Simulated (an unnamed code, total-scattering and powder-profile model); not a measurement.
# Be₂Ni₃Pb: G(r) from the structure

Space group P6/mmm (no. 191), a = 4.9159 Å, c = 3.4407 Å.

| site | atom | x | y | z |
| --- | --- | --- | --- | --- |
| 1a | Pb | 0 | 0 | 0 |
| 3g | Ni | 0 | 1/2 | 1/2 |
| 2c | Be | 2/3 | 1/3 | 0 |

The structure is made up (other elements in a known structure type) and was relaxed with DFT (PBEsol) in that symmetry; it need not be stable.

Simulated PDF in the usual small-box form: Gaussian pair peaks weighted by bi bj/⟨b⟩² (atomic numbers for X-rays), the baseline −4πρ₀r, resolution damping and a Fourier cut at Qmax. Settings: X-ray weights (bi = Z), Uiso Pb 0.0037, Ni 0.0044, Be 0.007 Å², Qmax 30 Å⁻¹, Qdamp 0.045 Å⁻¹, Qbroad 0.02 Å⁻¹, δ₂ 2 Å², r up to 10.0 Å.

Q: Where are the maxima of G(r), and which pairs make the first ones?

| maximum (Å) | G (Å⁻²) | heaviest pairs near it |
| --- | --- | --- |
| 2.46 | 1.3 | Ni–Ni 2.458 Å, 4 per Ni on average; Ni–Be 2.230 Å, 4 per Ni on average |
| 3.00 | 14.9 | Pb–Ni 3.000 Å, 12 per Pb on average |
| 3.44 | 1.5 | Pb–Pb 3.441 Å, 2 per Pb on average; Ni–Ni 3.441 Å, 2 per Ni on average |
| 4.23 | 2.0 | Ni–Ni 4.228 to 4.257 Å, 12 per Ni on average; Ni–Be 4.130 Å, 8 per Ni on average |

Weights bi bj/⟨b⟩² an atom pair: Pb–Pb 8.00, Pb–Ni 2.73, Pb–Be 0.39, Ni–Ni 0.93, Ni–Be 0.13, Be–Be 0.02.

Further pairs under 3.3 Å, not among the heaviest above: Pb–Be 2.838 Å, 6 per Pb; Be–Be 2.838 Å, 3 per Be.

Maxima of clear prominence from the shortest distance on, r in Å (G in Å⁻²): 2.46 (1.3), 3.00 (14.9), 3.44 (1.5), 4.23 (2.0), 4.58 (6.6), 4.91 (5.1), 5.72 (3.2), 6.00 (10.1), 6.71 (14.9), 7.37 (1.3), 8.43 (9.8), 9.01 (12.0), 9.52 (0.6).

Partial contributions at the maxima (each with its share of the baseline):

```
r (Å)  Pb-Pb  Pb-Ni  Pb-Be  Ni-Ni  Ni-Be  Be-Be
 2.50   -0.6   -1.1   -0.1    2.8   -0.1    0.0
 3.00   -0.7   16.3    0.1   -0.7   -0.1    0.0
 3.40    2.6   -1.8   -0.2    0.3   -0.2    0.0
 4.20   -1.0   -2.1   -0.1    4.3    0.6    0.0
 4.60   -1.0    8.5    0.3   -1.1   -0.2    0.0
 4.90    6.3   -2.2   -0.2    1.2   -0.2    0.0
 5.70   -1.2    5.5    0.3   -1.2   -0.2    0.0
 6.00   10.7   -2.6   -0.3    2.5   -0.3    0.0
 6.70   -1.3   17.1    0.4   -1.2   -0.3    0.0
 7.40   -1.6   -2.3    0.8    4.2    0.1    0.0
 8.40    6.4    2.3    0.2    1.0   -0.4    0.0
 9.00   -1.2   14.4    0.1   -1.1   -0.3    0.0
```

Measured cost: 30 s on 4 threads of Arm Neoverse V1, shared host (unnamed code, cell relaxation, PBEsol, spin-polarised, Be2Ni3Pb, 6 atoms, k-mesh 7×7×7, cutoff 420 eV).

[Logs are printed without paths, hosts, clocks, repeated set-up lines and the standing remarks that a program may print on its own settings, such as how far it seeks lower states.]

[A formula made up here can match a known compound.]
